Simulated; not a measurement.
# The 1T-HfS2 bilayer (AA) under a gate, part 2 of 4

How does the 1T-HfS2 bilayer (AA) take up charge from its gate?

Plane-wave DFT, PBE-D3(BJ), built-in PAW (set soft_1); PAW set soft_1 (the session's first sound run).

So far. Step 2 (Relaxing the slab): The lattice constant a goes from 3.640 to 3.612 Å.

### Step 3. Gated layer, added electrons 0

The slab is cut off from its images along the normal. A charged sheet stands for each gate, the layer takes the opposite charge, and a barrier ahead of the sheet keeps electrons from leaking to it. The uncharged case sets the zero; a dense mesh is needed because few carriers fill a small part of the zone.

The cell differs from the one that the last finished run ended in (c 49.824 → 48.110 Å).

The input, input.yaml:

```yaml
crystal:
  lattice:
    - [3.6117701412, 0.0, 0.0]
    - [-1.8058850706, 3.1278846949, 0.0]
    - [0.0, 0.0, 48.1097668274]
  atoms:
    - { symbol: S, position: [0.6666666667, 0.3333333333, 0.4094802636] }
    - { symbol: Hf, position: [0.0, 0.0, 0.4397887206] }
    - { symbol: S, position: [0.3333333333, 0.6666666667, 0.4700329164] }
    - { symbol: S, position: [0.6666666667, 0.3333333333, 0.5299670836] }
    - { symbol: Hf, position: [0.0, 0.0, 0.5602112794] }
    - { symbol: S, position: [0.3333333333, 0.6666666667, 0.5905197364] }
  periodic: [true, true, false]
  symmetry: { detect: true }
kpoints:
  mp_grid: { grid: [48, 48, 1] }
  band_path:
    path: [[0, 0, 0], [0.5, 0, 0], [0.33333333, 0.33333333, 0], [0, 0, 0]]
    npoints: 16
hamiltonian:
  xc: pbe
  dispersion: d3bj
  pseudopotentials: { kind: paw, paw: { folder: soft_1 } }
scf:
  occupations: { method: fermi_dirac, width: 0.02585 }
  convergence: { dr2_threshold: 1.0e-10 }
output:
  forces: true
  eigenvalues: true
  dos: { projected: true, e_range: [-3, 3], de: 0.01 }
  write_potential: true
  write_density: true
  volumetric_format: npy
  elf: true
external_charges:
  - { charge: 0, barrier: 10, axis: 3, height: 31.91, sigma: 0.25 }
```

The run is started by

```bash
> dft run input.yaml --threads 4 --pin off --max-ram 16384MiB --backend cpu --events-out ev --progress --plain --runs-dir out
```

Numbers of over 12 decimals in the logs are rounded to 6 here.

The log of the run:

```text
[...]
Crystal: 6 atoms, lattice volume = 543.506 Å³
Basis set: ecut = 420 eV, 10481 PW (Γ), exchange–correlation on 50×50×648 points (8 copies of the dense FFT grid, shifted against one another)
Bands: 46, of which v1, the nominal top of the filled ones, is band 38 counted from 1 (37 counted from 0)
Symmetry: 6 space group operations
k-points: 217 of 2304 (time reversal used)
[...]
SCF iter   1: F=—  HF=-35065.450294 eV  |F-HF|=—  |Δ(HF+E_count)|=         —  Δρ=2.62e-2  dr2=5.94e0  ethr=3.10e-3  ⟨swp⟩=17.3  Hψ=74908  notcnv=0  defer=1
[...]
SCF iter  16: F=-35063.718859 eV  HF=-35063.718859 eV  |F-HF|=1.09e-10  |Δ(HF+E_count)|=  8.73e-11  Δρ=4.73e-8  dr2=7.07e-11  ethr=1.00e-12  ⟨swp⟩=26.8  Hψ=100787  notcnv=0
SCF 1 converged in 16 iterations: F = -35063.718859 eV  dr2 = 7.07e-11
[...]
NSCF: frozen V_eff on 49 k-points
[...]
SCF converged after 16 iterations
Free energy (F): -35063.718859 eV
[...]
Internal energy: -35063.718859 eV  (E = F + TS)
E sigma→0 (E₀):  -35063.718859 eV
Fermi energy:    -5.759052 eV
[...]
--- Forces (eV/Å), atoms and charges each counted from 1 ---
  atom   1  S      0.00000000     0.00000000     0.00097392
  atom   2  Hf     0.00000000    -0.00000000     0.00144918
  atom   3  S      0.00000000    -0.00000000     0.00038573
  atom   4  S      0.00000000     0.00000000    -0.00054058
  atom   5  Hf    -0.00000000     0.00000000    -0.00187499
  atom   6  S      0.00000000    -0.00000000    -0.00421698
  external charge   1     0.00000000     0.00000000     0.00382381
  max |Σ_I F_I| component, the external charges' with the atoms': 9.50e-8 eV/Å
--- Band table (eV; the first three rows and the last of 217) ---
  k-point 0: bands = [... 34 lower, -6.3912, -6.3912, -6.3066, -6.3066, -4.2904, -4.2904, -4.2635, -4.2635, ... 4 higher]
  k-point 1: bands = [... 34 lower, -6.4264, -6.4065, -6.3441, -6.3206, -4.2847, -4.2727, -4.2567, -4.2451, ... 4 higher]
  k-point 2: bands = [... 34 lower, -6.5202, -6.4504, -6.4499, -6.3609, -4.2728, -4.2424, -4.2213, -4.1925, ... 4 higher]
  k-point 216: bands = [... 34 lower, -8.3435, -8.1525, -8.1521, -8.0207, -3.5594, -3.4520, -2.8379, -2.8377, ... 4 higher]
```

It took 5.2 min on 4 threads of Arm Neoverse V1, shared host; peak memory 3.4 GiB.

Reading the cycles: dr2 is the Hartree energy of the density residual (eV), the measure of convergence; HF is the Harris–Foulkes estimate of the energy, which meets the free energy F at convergence.

This step gave:

```
gap on the k-mesh                                                                   : 1.126 eV
gap along the path                                                                  : 1.126 eV
smallest direct gap along the path                                                  : 2.008 eV
gap, the smaller of path and mesh                                                   : 1.126 eV
potential beyond the upper barrier and gate, less the barrier, from the Fermi level : 5.751 eV
```

Running mean over a fixed 2.5 Å (it still follows the layers) of the planar mean; beyond a gate it holds the 10 eV model barrier. Electron's electrostatic potential energy less the Fermi level against z:

z (Å), electron's electrostatic potential energy less the Fermi level (eV) and a bar from the least value:
```
        4        5.8 #################
        5        5.8 #################
        6        5.8 #################
        7        5.8 #################
        8        5.8 #################
        9        5.8 #################
       10        5.8 #################
       11        5.8 #################
       12        5.8 #################
       13        5.8 #################
       14        5.8 #################
       15        5.8 #################
       16        5.8 #################
       17        5.7 #################
       18        4.5 ################
       19        0.0 ##########
       20       -5.3 ###
       21       -7.6 
       22       -6.8 #
       23       -1.7 ########
       24        1.2 ###########
       25       -1.2 ########
       26       -6.3 ##
       27       -7.6 
       28       -5.9 ##
       29       -0.6 #########
       30        4.1 ###############
       31        7.1 ###################
       32       11.1 ########################
       33       14.9 #############################
       34       15.8 ##############################
       35       15.8 ##############################
       36       15.8 ##############################
       37       15.8 ##############################
       38       15.8 ##############################
       39       15.8 ##############################
       40       15.8 ##############################
       41       15.8 ##############################
       42       15.8 ##############################
       43       15.8 ##############################
       44       15.8 ##############################
```

The density of states has structure finer than the step of the table below, so its rows give means over 0.1 eV, whole bins alone (the curve runs from -3 to 2.56 eV). Peaks (eV: height): -2.97: 20.9, -2.94: 21.1, -2.70: 14.5, -2.47: 7.27, -2.10: 7.97, -1.59: 8.98, -1.26: 6.96.

The density of states by energy, zero at the Fermi level of the run, which the smearing sets inside the gap; means over each step:

```
energy (eV)  density of states (states/eV a cell)
       -2.9                                  10.7
       -2.8                                  8.73
       -2.7                                  10.9
       -2.6                                  4.48
       -2.5                                  4.82
       -2.4                                  3.94
       -2.3                                  2.76
       -2.2                                  4.78
       -2.1                                  6.21
       -2.0                                  5.08
       -1.9                                  5.25
       -1.8                                  5.94
       -1.7                                  6.76
       -1.6                                  7.62
       -1.5                                  4.31
       -1.4                                  4.61
       -1.3                                  5.07
       -1.2                                  3.51
       -1.1                                  2.07
       -1.0                                  2.04
       -0.9                                  2.10
       -0.8                                  3.36
       -0.7                                 0.688
       -0.6                                 0.360
       -0.5                               0.00838
       -0.4                                     0
       -0.3                                     0
       -0.2                                     0
       -0.1                                     0
        0.0                                     0
        0.1                                     0
        0.2                                     0
        0.3                                     0
        0.4                                     0
        0.5                                     0
        0.6                                 0.692
        0.7                                  1.98
        0.8                                  2.16
        0.9                                  2.25
        1.0                                  2.36
        1.1                                  2.49
        1.2                                  2.65
        1.3                                  2.86
        1.4                                  3.18
        1.5                                  4.91
        1.6                                  4.08
        1.7                                  3.82
        1.8                                  3.21
        1.9                                  2.92
        2.0                                  2.96
        2.1                                  3.04
        2.2                                  2.86
        2.3                                  2.47
        2.4                                  2.63
        2.5                                  2.83
```

Projected DOS per atom over height of the atomic layer and energy from the Fermi level. Layers: S Hf S S Hf S from below.

Ten even steps from '0' (0.00 states/eV) to '9' (1.96 states/eV), each cell a mean:
```
040040
050050
050050
070070
070070
040040
040040
020020
000000
000000
000000
000000
000000
302203
202202
505505
717717
616616
615516
314413
736637
979979
```
Columns: height of the atomic layer (Å) from 19.7 to 28.4 (not evenly spaced); rows upwards: energy from the Fermi level (eV) from -2.98 to 2.57.

The electronic bands at the labelled points (eV, zero at the Fermi level of the run, which the smearing sets inside the gap):

```
  point  band 35  band 36  band 37  band 38  band 39  band 40  band 41  band 42
      Γ    -0.63    -0.63    -0.55    -0.55     1.47     1.47     1.50     1.50
halfway    -1.55    -1.43    -1.33    -0.97     1.03     1.07     2.75     2.79
      M    -2.19    -1.72    -1.61    -1.56     0.58     0.65     3.60     3.61
halfway    -2.65    -2.41    -2.10    -1.83     1.41     1.56     3.34     3.36
      K    -2.58    -2.39    -2.39    -2.26     2.20     2.31     2.92     2.92
halfway    -2.19    -2.16    -1.27    -1.13     1.74     1.85     1.99     2.17
      Γ    -0.63    -0.63    -0.55    -0.55     1.47     1.47     1.50     1.50
```

Electrostatic potential energy in the ca plane at fractional y = 0.000, with atoms of Hf within 0.2 Å of it. With pseudopotentials it is smooth inside the atoms' cores, unlike the true potential.

Ten even steps from '0' (-38 eV) to '9' (0 eV), each cell a mean:
```
99999999999999999999850010168999999985001016
99999999999999999999874101478999999987410147
99999999999999999999887656788999999988765678
99999999999999999998888888888899999888888888
99999999999999999998788888887899999878888888
99999999999999999998888777888899999888877788
99999999999999999999876324678999999987632468
99999999999999999999862000268999999986200026
99999999999999999999850130058999999985013005
```
Columns run along c (16.0 Å, from fractional 0.26 to 0.59 of the cell; values clipped at the 3rd and 97th percentile), rows up along a (3.6 Å). Atoms in or near the plane, at fractional coordinates: Hf at (0.44, 0.00), Hf at (0.56, 0.00).

Valence density in the ca plane at fractional y = 0.000, with atoms of Hf within 0.2 Å of it. It is the smooth field of the valence electrons, not physical close to the nuclei.

Ten steps, logarithmic in the rise over the least value, from '0' (0 e/Å³) to '9' (46 e/Å³), each cell a mean:
```
00000000000000000000013797310000000001479731
00000000000000000000001343100000000000144310
00000000000000000000011111110000000001111111
00000000000000000001110000111100000111000011
00000000000000000001111000111100000111100011
00000000000000000000110000111000000011000011
00000000000000000000001222100000000000122210
00000000000000000000002575200000000001267520
00000000000000000000014898410000000001489841
```
Columns run along c (16.0 Å, from fractional 0.26 to 0.59 of the cell), rows up along a (3.6 Å). Atoms in or near the plane, at fractional coordinates: Hf at (0.44, 0.00), Hf at (0.56, 0.00).

ELF in the ca plane at fractional y = 0.000, with atoms of Hf within 0.2 Å of it. It is the smooth field of the valence electrons, not physical close to the nuclei.

Ten even steps from '0' (0.00) to '9' (0.85), each cell a mean:
```
00000000000000000001016999610000000101699961
00000000000000000123323676323310002332367632
00000000000000001367763111367741015776211136
00000000000000013689986313689862027898631368
00000000000000014689987424789972037998732478
00000000000000013578884212588862026887421258
00000000000000001245642343246531013553234324
00000000000000000012115898411110001211589841
00000000000000000000017999710000000001799961
```
Columns run along c (16.0 Å, from fractional 0.26 to 0.59 of the cell), rows up along a (3.6 Å). Atoms in or near the plane, at fractional coordinates: Hf at (0.44, 0.00), Hf at (0.56, 0.00).

The gap, the smaller of path and mesh, is 1.126 eV.

### Step 4. Gated layer, added electrons 1×10¹³ per cm²

input.yaml, as its differences from that of step 3:

```diff
@@ -14,2 +14,3 @@
   symmetry: { detect: true }
+total_charge: -0.011297
 kpoints:
@@ -29,3 +30,2 @@
   eigenvalues: true
-  dos: { projected: true, e_range: [-3, 3], de: 0.01 }
   write_potential: true
@@ -33,4 +33,4 @@
   volumetric_format: npy
-  elf: true
 external_charges:
   - { charge: 0, barrier: 10, axis: 3, height: 31.91, sigma: 0.25 }
+  - { charge: 0.011297, axis: 3, height: 33.41, sigma: 0.5 }
```

The log of the run:

```text
[...]
Crystal: 6 atoms, lattice volume = 543.506 Å³
Basis set: ecut = 420 eV, 10481 PW (Γ), exchange–correlation on 50×50×648 points (8 copies of the dense FFT grid, shifted against one another)
Bands: 46, of which v1, the nominal top of the filled ones, is band 38 counted from 1 (37 counted from 0)
Symmetry: 6 space group operations
k-points: 217 of 2304 (time reversal used)
[...]
SCF iter   1: F=—  HF=-35065.499103 eV  |F-HF|=—  |Δ(HF+E_count)|=         —  Δρ=2.60e-2  dr2=5.87e0  ethr=3.10e-3  ⟨swp⟩=17.2  Hψ=73375  notcnv=0  defer=2
[...]
SCF iter  15: F=-35063.773809 eV  HF=-35063.773809 eV  |F-HF|=2.62e-10  |Δ(HF+E_count)|=   1.47e-9  Δρ=5.94e-8  dr2=6.25e-11  ethr=1.00e-12  ⟨swp⟩=11.1  Hψ=75600  notcnv=0
SCF 1 converged in 15 iterations: F = -35063.773809 eV  dr2 = 6.25e-11
[...]
SCF converged after 15 iterations
Free energy (F): -35063.773809 eV
[...]
Internal energy: -35063.772932 eV  (E = F + TS)
E sigma→0 (E₀):  -35063.773370 eV
Entropy (-TS):   -0.000877 eV (-0.146 meV/atom)
Fermi energy:    -4.838436 eV
[...]
--- Forces (eV/Å), atoms and charges each counted from 1 ---
  atom   1  S      0.00000000     0.00000000     0.00200406
  atom   2  Hf    -0.00000000    -0.00000000    -0.00606076
  atom   3  S      0.00000000    -0.00000000     0.00704064
  atom   4  S      0.00000000     0.00000000     0.01140177
  atom   5  Hf    -0.00000000     0.00000000    -0.04676627
  atom   6  S      0.00000000    -0.00000000     0.02912032
  external charge   1     0.00000000     0.00000000     0.00428291
  external charge   2     0.00000000     0.00000000    -0.00102187
  max |Σ_I F_I| component, the external charges' with the atoms': 7.95e-7 eV/Å
--- Band table (eV; the first three rows and the last of 217) ---
  k-point 0: bands = [... 34 lower, -6.0320, -6.0320, -5.9328, -5.9328, -3.9344, -3.9344, -3.8795, -3.8795, ... 4 higher]
  k-point 1: bands = [... 34 lower, -6.0674, -6.0472, -5.9702, -5.9469, -3.9285, -3.9166, -3.8731, -3.8614, ... 4 higher]
  k-point 2: bands = [... 34 lower, -6.1617, -6.0908, -6.0756, -5.9874, -3.9162, -3.8650, -3.8595, -3.8091, ... 4 higher]
  k-point 216: bands = [... 34 lower, -7.9749, -7.7933, -7.7754, -7.6525, -3.1951, -3.0773, -2.4763, -2.4688, ... 4 higher]
```

Wall time 5.3 min (4 threads); peak memory 3.3 GiB; 21 min of CPU time.

This step gave:

| Item | Value |
| --- | --- |
| energy at zero smearing | -35063.7734 eV |
| potential beyond the upper barrier and gate, less the barrier, from the Fermi level | 4.436 eV |

Electronic bands along the path, in eV, zero at the Fermi level:

```
  point  band 35  band 36  band 37  band 38  band 39  band 40  band 41  band 42
      Γ    -1.19    -1.19    -1.09    -1.09     0.90     0.90     0.96     0.96
halfway    -2.11    -1.98    -1.89    -1.53     0.47     0.53     2.19     2.25
      M    -2.75    -2.28    -2.17    -2.11     0.02     0.11     3.03     3.08
halfway    -3.21    -2.96    -2.66    -2.39     0.85     1.01     2.77     2.82
      K    -3.14    -2.95    -2.94    -2.81     1.64     1.76     2.36     2.37
halfway    -2.76    -2.70    -1.83    -1.69     1.18     1.30     1.44     1.62
      Γ    -1.19    -1.19    -1.09    -1.09     0.90     0.90     0.96     0.96
```

Against the uncharged case this takes +1.31 V.

### Step 5. Gated layer, added electrons 3×10¹³ per cm²

input.yaml, as its differences from that of step 4:

```diff
@@ -14,3 +14,3 @@
   symmetry: { detect: true }
-total_charge: -0.011297
+total_charge: -0.033892
 kpoints:
@@ -35,2 +35,2 @@
   - { charge: 0, barrier: 10, axis: 3, height: 31.91, sigma: 0.25 }
-  - { charge: 0.011297, axis: 3, height: 33.41, sigma: 0.5 }
+  - { charge: 0.033892, axis: 3, height: 33.41, sigma: 0.5 }
```

The log of the run:

```text
[...]
Crystal: 6 atoms, lattice volume = 543.506 Å³
Basis set: ecut = 420 eV, 10481 PW (Γ), exchange–correlation on 50×50×648 points (8 copies of the dense FFT grid, shifted against one another)
Bands: 46, of which v1, the nominal top of the filled ones, is band 38 counted from 1 (37 counted from 0)
Symmetry: 6 space group operations
k-points: 217 of 2304 (time reversal used)
[...]
--- Band table (eV; the first three rows and the last of 217) ---
  k-point 0: bands = [... 34 lower, -5.3177, -5.3177, -5.1890, -5.1890, -3.2137, -3.2137, -3.1282, -3.1282, ... 4 higher]
  k-point 1: bands = [... 34 lower, -5.3532, -5.3327, -5.2262, -5.2031, -3.2079, -3.1960, -3.1219, -3.1102, ... 4 higher]
  k-point 2: bands = [... 34 lower, -5.4480, -5.3757, -5.3313, -5.2440, -3.1957, -3.1444, -3.1086, -3.0580, ... 4 higher]
  k-point 216: bands = [... 34 lower, -7.2405, -7.0659, -7.0321, -6.9188, -2.4694, -2.3332, -1.7524, -1.7415, ... 4 higher]
[key lines of the parts left out:]
SCF converged after 14 iterations
Free energy (F): -35063.859186 eV
Fermi energy:    -4.081207 eV
```

Run time: 4.7 min. Hardware: 4 threads; peak memory 3.3 GiB.

Against the uncharged case this takes +2.83 V.

### Step 6. Gated layer, added electrons 6×10¹³ per cm²

input.yaml, as its differences from that of step 5:

```diff
@@ -14,3 +14,3 @@
   symmetry: { detect: true }
-total_charge: -0.033892
+total_charge: -0.067783
 kpoints:
@@ -35,2 +35,2 @@
   - { charge: 0, barrier: 10, axis: 3, height: 31.91, sigma: 0.25 }
-  - { charge: 0.033892, axis: 3, height: 33.41, sigma: 0.5 }
+  - { charge: 0.067783, axis: 3, height: 33.41, sigma: 0.5 }
```

The log of the run:

```text
[...]
Crystal: 6 atoms, lattice volume = 543.506 Å³
Basis set: ecut = 420 eV, 10481 PW (Γ), exchange–correlation on 50×50×648 points (8 copies of the dense FFT grid, shifted against one another)
Bands: 46, of which v1, the nominal top of the filled ones, is band 38 counted from 1 (37 counted from 0)
Symmetry: 6 space group operations
k-points: 217 of 2304 (time reversal used)
[...]
--- Band table (eV; the first three rows and the last of 217) ---
  k-point 0: bands = [... 34 lower, -4.2543, -4.2543, -4.0888, -4.0888, -2.1341, -2.1341, -2.0237, -2.0237, ... 4 higher]
  k-point 1: bands = [... 34 lower, -4.2898, -4.2691, -4.1260, -4.1030, -2.1285, -2.1164, -2.0174, -2.0056, ... 4 higher]
  k-point 2: bands = [... 34 lower, -4.3847, -4.3116, -4.2310, -4.1441, -2.1169, -2.0652, -2.0042, -1.9535, ... 4 higher]
  k-point 216: bands = [... 34 lower, -6.1504, -5.9782, -5.9330, -5.8292, -1.3890, -1.2329, -0.6756, -0.6650, ... 4 higher]
[key lines of the parts left out:]
SCF converged after 15 iterations
Free energy (F): -35063.928503 eV
Fermi energy:    -2.974520 eV
```

Run time: 4.8 min. Hardware: 4 threads; peak memory 3.3 GiB.

Against the uncharged case this takes +5.04 V.

(Continued in part 3 of 4.)

[Logs are printed without paths, hosts, clocks, repeated set-up lines and the standing remarks that a program may print on its own settings, such as how far it seeks lower states.]

[Hosts, paths, dates, database ids (printed as entryN), source tags and the programs' standing remarks are cut or masked in the printed files.]

[Maps of the electrostatic potential energy from the program leave out the sawtooth potential of an applied field or a dipole correction, so their vacuum need not be flat; planar profiles and work functions include it.]
